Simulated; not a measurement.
# 2H-WSTe monolayer in a perpendicular field

Wanted: the out-of-plane response of the 2H-WSTe monolayer. A positive field points along +c.

Calculated with an electronic-structure code; plane-wave DFT, PBE-D3(BJ), built-in PAW.

### Step 1. The structure

The cell holds 3 atoms: 1 Te, 1 W and 1 S. Cell: a = 3.365 Å, b = 3.365 Å, c = 38.414 Å, α = 90.0°, β = 90.0°, γ = 120.0°. Vacuum lies along c.

### Step 2. Relaxing the slab

The starting cell is a guess, so the in-plane lattice and the atoms are relaxed first, with the slab cut off from its images along the normal.

input.yaml

```yaml
crystal:
  lattice:
    - [3.365, 0.0, 0.0]
    - [-1.6825, 2.9141754837, 0.0]
    - [0.0, 0.0, 38.4136501903]
  atoms:
    - { symbol: Te, position: [0.3333333333, 0.6666666667, 0.4516623626] }
    - { symbol: W, position: [0.0, 0.0, 0.5062296511] }
    - { symbol: S, position: [0.3333333333, 0.6666666667, 0.5483376374] }
  periodic: [true, true, false]
kpoints:
  mp_grid: { grid: [12, 12, 1] }
hamiltonian:
  xc: pbe
  dispersion: d3bj
scf:
  occupations: { method: fermi_dirac, width: 0.05 }
  convergence: { dr2_threshold: 1.0e-09 }
relax:
  f_tol: 0.004
  max_steps: 90
  cell: {}
output:
  write_potential: true
  write_density: true
  volumetric_format: npy
```

Started as:

```sh
> dft run input.yaml --threads 2 --pin off --max-ram 3072MiB --backend cpu --events-out ev --progress --plain --runs-dir out
```

Numbers of over 12 decimals in the logs are rounded to 6 here.

The program printed:

```text
Warning: relax.cell: scf.convergence.dr2_threshold = 1e-9 eV is looser than the 1.59519992445e-10 eV advised for a relaxation that steers and ends on the stress (1e-10 eV for each atom of the cell: 3, times the square of relax.cell.stress_2d_tol = 0.05 N/m over 13.7 Å (the atoms' height at the walk's start and 5 Å past either face), 3.646e-2 GPa, over a crystal's default 0.05). What an SCF threshold leaves in a stress goes as its square root, and in the free energy as the threshold itself, and one threshold admits the most on a small cell: [figures from the program's tests cut] Set scf.convergence.dr2_threshold to 1.59519992445e-10 eV or tighter. [rest of the remark cut]
Engine: dft, aarch64-unknown-linux-gnu
Pseudopotentials: kind: paw
Pseudopotential: Te, paw, valence charge 16, recommended cutoff 420 eV (normal), Te.paw
Pseudopotential: W, paw, valence charge 14, recommended cutoff 420 eV (normal), W.paw
Pseudopotential: S, paw, valence charge 6, recommended cutoff 420 eV (normal), S.paw
Functional definition: PBE
  parameter kappa = 0.804
  parameter beta = 0.066725
  exchange = pbe_x(kappa = kappa, mu = beta*pi^2/3)
  correlation = pbe_c(beta = beta)
Crystal: 3 atoms, lattice volume = 376.692 Å³
Basis set: ecut = 420 eV, 7413 PW (Γ), exchange–correlation on 48×48×540 points (8 copies of the dense FFT grid, shifted against one another)
Bands: 22, of which v1, the nominal top of the filled ones, is band 18 counted from 1 (17 counted from 0)
Symmetry: 6 space group operations
Space group: P3m1 (ITA 156), of the structure as read, at distance tolerance 7.2e-5 Å
k-points: 19 of 144 (time reversal used)
Non-local potential: Te, projectors of the file, l = 0: 2, l = 1: 2, l = 2: 2, l = 3: 2
Non-local potential: W, projectors of the file, l = 0: 3, l = 1: 2, l = 2: 2, l = 3: 1
Non-local potential: S, projectors of the file, l = 0: 2, l = 1: 2, l = 2: 2
PAW form: soft (Blöchl's): semilocal exchange-correlation on the pseudo side does not see the compensation charge
PAW one-centre angular grid: Te, 590 points (default); XC on 64 Gauss nodes
PAW one-centre angular grid: W, 590 points (default); XC on 64 Gauss nodes
PAW one-centre angular grid: S, 110 points (default); XC on 64 Gauss nodes
Initial density: superposition of atomic densities (neutral atoms: chi_scale 0, normalization atom), corrected by the library's trained network
Initial wavefunctions: pseudopotential atomic-orbital guess
Functional: x = pbe(κ = 0.804, μ = 0.219515), c = pbe(β = 0.066725)
SCF iter   1: F=—  HF=-18268.600224 eV  |F-HF|=—  |Δ(HF+E_count)|=         —  Δρ=2.60e-3  dr2=6.66e-2  ethr=1.77e-3  ⟨swp⟩=15.5  Hψ=3480  notcnv=0
preconditioner: auto → Resta (q_TF=auto, 1.845 Å⁻¹)  ε∞=2.2  [insulator: Δε(μ)=1.219 eV  Ē_g=7.304 eV  σ=0.050 eV  W_gap=1.00  n_scr=22 (ndim 8)  ℏωp=8.1 eV  f_vac=0.795  D(μ)=0.00/eV (n_scr^D=0)  ε∞_Penn≈2.2  vacuum switching on, ρ_ref=3.9e-3 e/Å³]
SCF iter   2: F=—  HF=-18268.621876 eV  |F-HF|=—  |Δ(HF+E_count)|=   2.17e-2  Δρ=2.62e-3  dr2=3.33e-1  ethr=1.85e-4  ⟨swp⟩=4.5  Hψ=1098  notcnv=0  recentre
SCF iter   3: F=—  HF=-18268.599571 eV  |F-HF|=—  |Δ(HF+E_count)|=   2.23e-2  Δρ=1.77e-3  dr2=2.19e-2  ethr=1.85e-4  ⟨swp⟩=3.6  Hψ=716  notcnv=0
SCF iter   4: F=—  HF=-18268.600697 eV  |F-HF|=—  |Δ(HF+E_count)|=   1.13e-3  Δρ=8.30e-4  dr2=1.81e-3  ethr=6.08e-5  ⟨swp⟩=2.0  Hψ=624  notcnv=0
SCF iter   5: F=—  HF=-18268.601915 eV  |F-HF|=—  |Δ(HF+E_count)|=   1.22e-3  Δρ=2.03e-4  dr2=2.71e-4  ethr=5.02e-6  ⟨swp⟩=3.1  Hψ=908  notcnv=0
SCF iter   6: F=—  HF=-18268.601879 eV  |F-HF|=—  |Δ(HF+E_count)|=   3.54e-5  Δρ=7.71e-5  dr2=5.44e-5  ethr=7.52e-7  ⟨swp⟩=3.6  Hψ=901  notcnv=0
SCF iter   7: F=—  HF=-18268.601897 eV  |F-HF|=—  |Δ(HF+E_count)|=   1.76e-5  Δρ=4.00e-5  dr2=1.39e-5  ethr=1.51e-7  ⟨swp⟩=3.3  Hψ=785  notcnv=0
SCF iter   8: F=—  HF=-18268.601898 eV  |F-HF|=—  |Δ(HF+E_count)|=   1.18e-6  Δρ=2.21e-5  dr2=5.83e-6  ethr=3.86e-8  ⟨swp⟩=3.1  Hψ=858  notcnv=0
SCF iter   9: F=—  HF=-18268.601895 eV  |F-HF|=—  |Δ(HF+E_count)|=   2.63e-6  Δρ=1.37e-5  dr2=2.02e-6  ethr=1.62e-8  ⟨swp⟩=2.0  Hψ=610  notcnv=0
SCF iter  10: F=—  HF=-18268.601820 eV  |F-HF|=—  |Δ(HF+E_count)|=   7.57e-5  Δρ=3.76e-6  dr2=1.62e-7  ethr=5.60e-9  ⟨swp⟩=3.2  Hψ=753  notcnv=0
SCF iter  11: F=—  HF=-18268.601820 eV  |F-HF|=—  |Δ(HF+E_count)|=   1.41e-8  Δρ=7.37e-7  dr2=3.57e-9  ethr=4.50e-10  ⟨swp⟩=3.4  Hψ=917  notcnv=0
SCF iter  12: F=-18268.601820 eV  HF=-18268.601820 eV  |F-HF|=1.15e-9  |Δ(HF+E_count)|=   1.04e-9  Δρ=2.25e-7  dr2=3.42e-10  ethr=2.78e-12  ⟨swp⟩=14.2  Hψ=3839  notcnv=0
SCF 1 converged in 12 iterations: F = -18268.601820 eV  dr2 = 3.42e-10
  greatest PAW one-centre occupation: 1.000 electrons in one spin orbital (limit 2), on the W atom at site 1 (counted from 0), in its partial waves of l = 0
relax step   1: F+E_penalty+E_count = -18268.60181974 eV  Δ(F+E_penalty+E_count) = +0.000e0 eV  max|allowed force component| = 2.163e0 eV/Å  Δτ_max = 0.0000 Å  P = -5.914 N/m  Ω = 376.692 Å³  fix = [c, alpha, beta]  reactions: c +0.000 N/m  (12 SCF iters, accepted)
Crystal: 3 atoms, lattice volume = 372.976 Å³
Basis set: ecut = 420 eV, 7353 PW (Γ), exchange–correlation on 48×48×540 points (8 copies of the dense FFT grid, shifted against one another)
Initial density: handed on by an earlier stage of this run
Initial wavefunctions: those handed on with the density
iter 1 solved again at ethr=7.04e-4 eV; its pass at ethr=3.10e-3 eV (dr2=2.53e-1 eV) is discarded
SCF iter   1: F=—  HF=-18269.024705 eV  |F-HF|=—  |Δ(HF+E_count)|=         —  Δρ=6.05e-3  dr2=2.58e-1  ethr=7.04e-4  ⟨swp⟩=2.0  Hψ=3864  notcnv=0
preconditioner: auto → Resta (q_TF=auto, 1.848 Å⁻¹)  ε∞=2.1  [insulator: Δε(μ)=1.253 eV  Ē_g=7.856 eV  σ=0.050 eV  W_gap=1.00  n_scr=22 (ndim 8)  ℏωp=8.2 eV  f_vac=0.806  D(μ)=0.00/eV (n_scr^D=0)  ε∞_Penn≈2.1  vacuum switching on, ρ_ref=4.5e-3 e/Å³]
SCF iter   2: F=—  HF=-18269.022120 eV  |F-HF|=—  |Δ(HF+E_count)|=   2.58e-3  Δρ=4.46e-3  dr2=3.15e-1  ethr=7.04e-4  ⟨swp⟩=4.1  Hψ=886  notcnv=0
SCF iter   3: F=—  HF=-18268.984209 eV  |F-HF|=—  |Δ(HF+E_count)|=   3.79e-2  Δρ=2.08e-3  dr2=2.98e-2  ethr=7.04e-4  ⟨swp⟩=3.5  Hψ=785  notcnv=0
SCF iter   4: F=—  HF=-18268.984697 eV  |F-HF|=—  |Δ(HF+E_count)|=   4.88e-4  Δρ=1.29e-3  dr2=3.27e-2  ethr=8.29e-5  ⟨swp⟩=3.3  Hψ=781  notcnv=0
SCF iter   5: F=—  HF=-18268.981547 eV  |F-HF|=—  |Δ(HF+E_count)|=   3.15e-3  Δρ=3.51e-4  dr2=6.67e-4  ethr=8.29e-5  ⟨swp⟩=2.3  Hψ=572  notcnv=0
SCF iter   6: F=—  HF=-18268.981805 eV  |F-HF|=—  |Δ(HF+E_count)|=   2.57e-4  Δρ=2.07e-4  dr2=4.05e-4  ethr=1.85e-6  ⟨swp⟩=3.4  Hψ=888  notcnv=0
[...]
Crystal: 3 atoms, lattice volume = 369.489 Å³
Basis set: ecut = 420 eV, 7317 PW (Γ), exchange–correlation on 48×48×540 points (8 copies of the dense FFT grid, shifted against one another)
iter 1 solved again at ethr=1.78e-5 eV; its pass at ethr=3.10e-3 eV (dr2=6.42e-3 eV) is discarded
SCF iter   1: F=—  HF=-18269.000842 eV  |F-HF|=—  |Δ(HF+E_count)|=         —  Δρ=1.07e-3  dr2=6.56e-3  ethr=1.78e-5  ⟨swp⟩=3.1  Hψ=3776  notcnv=0
preconditioner: auto → Resta (q_TF=auto, 1.851 Å⁻¹)  ε∞=2.1  [insulator: Δε(μ)=1.372 eV  Ē_g=7.908 eV  σ=0.050 eV  W_gap=1.00  n_scr=22 (ndim 8)  ℏωp=8.2 eV  f_vac=0.802  D(μ)=0.00/eV (n_scr^D=0)  ε∞_Penn≈2.1  vacuum switching on, ρ_ref=4.5e-3 e/Å³]
SCF iter   2: F=—  HF=-18269.000808 eV  |F-HF|=—  |Δ(HF+E_count)|=   3.32e-5  Δρ=6.57e-4  dr2=1.15e-2  ethr=1.78e-5  ⟨swp⟩=2.7  Hψ=748  notcnv=0
SCF iter   3: F=—  HF=-18269.000019 eV  |F-HF|=—  |Δ(HF+E_count)|=   7.90e-4  Δρ=4.25e-4  dr2=2.90e-3  ethr=1.78e-5  ⟨swp⟩=2.8  Hψ=672  notcnv=0
SCF iter   4: F=—  HF=-18268.999830 eV  |F-HF|=—  |Δ(HF+E_count)|=   1.89e-4  Δρ=2.82e-4  dr2=5.04e-4  ethr=8.04e-6  ⟨swp⟩=2.5  Hψ=553  notcnv=0
SCF iter   5: F=—  HF=-18268.999776 eV  |F-HF|=—  |Δ(HF+E_count)|=   5.38e-5  Δρ=9.41e-5  dr2=3.24e-5  ethr=1.40e-6  ⟨swp⟩=3.1  Hψ=693  notcnv=0
SCF iter   6: F=—  HF=-18268.999794 eV  |F-HF|=—  |Δ(HF+E_count)|=   1.72e-5  Δρ=2.10e-5  dr2=1.31e-6  ethr=8.99e-8  ⟨swp⟩=3.3  Hψ=816  notcnv=0
SCF iter   7: F=—  HF=-18268.999716 eV  |F-HF|=—  |Δ(HF+E_count)|=   7.77e-5  Δρ=4.48e-6  dr2=1.40e-7  ethr=3.65e-9  ⟨swp⟩=3.7  Hψ=877  notcnv=0
SCF iter   8: F=—  HF=-18268.999716 eV  |F-HF|=—  |Δ(HF+E_count)|=   4.35e-8  Δρ=1.05e-6  dr2=7.49e-9  ethr=3.88e-10  ⟨swp⟩=3.1  Hψ=727  notcnv=0
SCF iter   9: F=-18268.999716 eV  HF=-18268.999716 eV  |F-HF|=1.39e-9  |Δ(HF+E_count)|=   7.07e-9  Δρ=3.27e-7  dr2=6.60e-10  ethr=2.78e-12  ⟨swp⟩=11.3  Hψ=4118  notcnv=0
SCF 3 converged in 9 iterations: F = -18268.999716 eV  dr2 = 6.60e-10
relax step   3: F+E_penalty+E_count = -18268.99971596 eV  Δ(F+E_penalty+E_count) = -1.802e-2 eV  max|allowed force component| = 1.129e-1 eV/Å  Δτ_max = 0.0397 Å  P = -0.373 N/m  Ω = 369.489 Å³  energy of the carried Pulay correction = +2.273e-4 eV  fix = [c, alpha, beta]  reactions: c -0.000 N/m  (9 SCF iters, accepted)
[...]
relax step   4: F+E_penalty+E_count = -18269.00057176 eV  Δ(F+E_penalty+E_count) = -8.558e-4 eV  max|allowed force component| = 1.111e-2 eV/Å  Δτ_max = 0.0056 Å  P = +0.021 N/m  Ω = 368.720 Å³  energy of the carried Pulay correction = +2.518e-4 eV  fix = [c, alpha, beta]  reactions: c +0.000 N/m  (8 SCF iters, accepted)
[...]
relax step   5: F+E_penalty+E_count = -18269.00057247 eV  Δ(F+E_penalty+E_count) = -7.161e-7 eV  max|allowed force component| = 3.071e-4 eV/Å  Δτ_max = 0.0003 Å  P = -0.001 N/m  Ω = 368.819 Å³  energy of the carried Pulay correction = +2.487e-4 eV  fix = [c, alpha, beta]  reactions: c -0.000 N/m  (6 SCF iters, accepted)
Initial wavefunctions: pseudopotential atomic-orbital guess (no wavefunctions were taken with the density)
iter 1 solved again at ethr=1.32e-7 eV; its pass at ethr=3.10e-3 eV (dr2=4.76e-5 eV) is discarded
SCF iter   1: F=—  HF=-18269.000361 eV  |F-HF|=—  |Δ(HF+E_count)|=         —  Δρ=1.36e-5  dr2=9.46e-8  ethr=1.32e-7  ⟨swp⟩=6.4  Hψ=5596  notcnv=0
SCF iter   2: F=—  HF=-18269.000305 eV  |F-HF|=—  |Δ(HF+E_count)|=   5.64e-5  Δρ=6.90e-6  dr2=2.61e-8  ethr=2.63e-10  ⟨swp⟩=4.6  Hψ=1263  notcnv=0
SCF iter   3: F=—  HF=-18269.000305 eV  |F-HF|=—  |Δ(HF+E_count)|=   3.36e-8  Δρ=1.65e-6  dr2=1.04e-7  ethr=7.26e-11  ⟨swp⟩=3.0  Hψ=867  notcnv=0  recentre
SCF iter   4: F=—  HF=-18269.000305 eV  |F-HF|=—  |Δ(HF+E_count)|=   8.19e-9  Δρ=9.17e-7  dr2=2.61e-9  ethr=7.26e-11  ⟨swp⟩=2.8  Hψ=625  notcnv=0
SCF iter   5: F=-18269.000305 eV  HF=-18269.000305 eV  |F-HF|=2.58e-10  |Δ(HF+E_count)|=  4.80e-10  Δρ=2.19e-7  dr2=7.21e-11  ethr=2.78e-12  ⟨swp⟩=18.1  Hψ=3881  notcnv=0
SCF 6 converged in 5 iterations: F = -18269.000305 eV  dr2 = 7.21e-11
relax step   6: F+E_penalty+E_count = -18269.00030485 eV  Δ(F+E_penalty+E_count) = +2.676e-4 eV  max|allowed force component| = 3.028e-4 eV/Å  Δτ_max = 0.0000 Å  P = +0.001 N/m  Ω = 368.819 Å³  fix = [c, alpha, beta]  reactions: c +0.000 N/m  stress off target by 1.20e-3 N/m on what of the cell is left free  SCF on the basis re-selected at this cell (its energy is not comparable with the rows above)  (5 SCF iters)
basis re-selected at this cell: Δ(F+E_penalty+E_count) = +2.676e-4 eV, ΔP = +0.002 N/m vs the last step (what re-selecting the basis moved, of the pressure what is left beyond the Pulay correction that the steps carried, after the strain that the cell walked since its last selection, with what the two solves' SCF thresholds leave and, on support functions, any second-order correction that the steps lacked; it is no m [...]
WARN: The output density's exchange-correlation potential varies sharply where the density is thin. Do not read a vacuum level from v_tot or v_xc, or from such a field of the output density. On a cell that repeats whose density bears no net charge and no dipole along the vacuum's axis use v_es (v_loc + v_h of the components); under efield.dipole_correction with no amplitude use v_es + v_field, which holds any externa [...]
SCF converged after 5 iterations
Free energy (F): -18269.000305 eV
Harris-Foulkes:  -18269.000305 eV  (|F-HF|=2.58e-10)
Internal energy: -18269.000305 eV  (E = F + TS)
E sigma→0 (E₀):  -18269.000305 eV
Entropy (-TS):   -0.000000 eV (-0.000 meV/atom)
Fermi energy:    -4.385166 eV
--- Per-component energies (eV) ---
  E_band       = -1018.717110
  E_kinetic    = 739.706043
  E_local      = -99901.707195  (includes V_loc(G=0)·N_el)
  E_nonlocal   = -280.536533
  E_hartree    = 49683.009477
  E_xc         = -488.978496
  E_vxc        = -431.287058  (∫ρ·V_xc dr)
  E_paw        = -13825.758828  (= ΣΔE_a)
  E_vpaw       = -510.911927  (= ΣTr[D̂ρ^β])
  E_aug_tail   = -0.000252  (compensation charges beyond the density's cutoff)
  E_ewald      = 45806.317821
  E_disp       = -1.052342  (pairwise vdW)
  E_smearing   = -0.000000  (= −TS)
  E_closure    = 0.000000  (closes the sum)
  Σ components = -18269.000305   (vs F -18269.000305, Δ=0.00e0)
--- Forces (eV/Å), atoms counted from 1 ---
  atom   1  Te     0.00000000     0.00000000     0.00004195
  atom   2  W      0.00000000    -0.00000000    -0.00030298
  atom   3  S      0.00000000     0.00000000     0.00026053
  max |Σ_I F_I| component: 5.00e-7 eV/Å
--- 2D stress c σ (N/m, compression-positive) ---
        0.001195      -0.000000       0.000000
       -0.000000       0.001195       0.000000
        0.000000       0.000000       0.000000
  P = ½ c Tr σ = 0.0012 N/m
--- Band table (eV; the first three rows and the last of 19) ---
  k-point 0: bands = [... 14 lower, -7.8090, -5.8823, -5.8823, -5.0408, -2.2771, -2.2771, -1.4376, -1.2376]
  k-point 1: bands = [... 14 lower, -7.6376, -6.0965, -5.9824, -5.0736, -2.4045, -2.2054, -1.9027, -1.3509]
  k-point 2: bands = [... 14 lower, -7.7335, -6.6066, -6.1387, -5.3105, -2.9647, -2.3216, -2.2939, -1.3480]
  k-point 18: bands = [... 14 lower, -8.6856, -8.5140, -7.2460, -5.2955, -3.6246, -2.5857, -1.6446, -0.3197]
  the weakly bound empty levels are not read free of the cell's end (no_gap_told)
--- Relaxed structure (5 steps of the walk, 5 accepted, 1 SCFs on fresh bases) ---
  F+E_penalty+E_count = -18269.00030485 eV   max|allowed force component| = 3.028e-4 eV/Å   (the final SCF, on the basis selected at the relaxed cell)
  cell:  # Å, volume = 368.8186 Å³
    - [3.329648, 0, 0]
    - [-1.664824, 2.883559, 0]
    - [0, 0, 38.4136501903]
  atoms:
    - { symbol: Te, position: [0.333333, 0.666667, 0.455868] }
    - { symbol: W, position: [0, -3.700743415524894e-17, 0.505816] }
    - { symbol: S, position: [0.333333, 0.666667, 0.544546] }
```

Wall time 60 s (2 threads of Arm Neoverse V1, shared host); peak memory 0.6 GiB.

Relaxation path:

| step | energy less that of the first step (eV) | largest force component (eV/Å) | volume (Å³) |
| --- | --- | --- | --- |
| 1 | 0.0000 | 2.1632 | 376.69 |
| 2 | -0.3799 | 0.8004 | 372.98 |
| 3 | -0.3979 | 0.1129 | 369.49 |
| 4 | -0.3988 | 0.0111 | 368.72 |
| 5 | -0.3988 | 0.0003 | 368.82 |
| 6* | -0.3985 | 0.0003 | 368.82 |

Relaxation steps marked * repeat the geometry before them on a plane-wave basis chosen anew for their cell, so energy and pressure can jump there.

Forces are held to the 6 operations that the run works with; a distortion that breaks them can't arise in this run.

| cell as run | before | after | change |
| --- | --- | --- | --- |
| a (Å) | 3.365 | 3.330 | -1.1 % |
| b (Å) | 3.365 | 3.330 | -1.1 % |

The atoms that moved most (Å, along periodic axes as changes of fractional coordinates times the final cell, across vacuum about the mean position):

| atom | dx | dy | dz | length |
| --- | --- | --- | --- | --- |
| Te1 | 0.000 | 0.000 | 0.162 | 0.162 |
| S3 | 0.000 | 0.000 | -0.146 | 0.146 |
| W2 | 0.000 | 0.000 | -0.016 | 0.016 |

The relaxed structure:

```cif
data_structure
_symmetry_space_group_name_H-M 'P 1'
_symmetry_Int_Tables_number 1
_cell_length_a 3.3296
_cell_length_b 3.3296
_cell_length_c 38.4137
_cell_angle_alpha 90.000
_cell_angle_beta 90.000
_cell_angle_gamma 120.000
_cell_volume 368.82
loop_
_atom_site_label
_atom_site_type_symbol
_atom_site_fract_x
_atom_site_fract_y
_atom_site_fract_z
_atom_site_occupancy
Te1 Te 0.33333 0.66667 0.45587 1
W2 W 0.00000 0.00000 0.50582 1
S3 S 0.33333 0.66667 0.54455 1
```

The lattice constant a goes from 3.365 to 3.330 Å.

(Part 1 of 3 ends here.)

[Logs are printed without paths, hosts, clocks, repeated set-up lines and the standing remarks that a program may print on its own settings, such as how far it seeks lower states.]

[Hosts, paths, dates, database ids (printed as entryN), source tags and the programs' standing remarks are cut or masked in the printed files.]

[Maps of the electrostatic potential energy from the program leave out the sawtooth potential of an applied field or a dipole correction, so their vacuum need not be flat; planar profiles and work functions include it.]
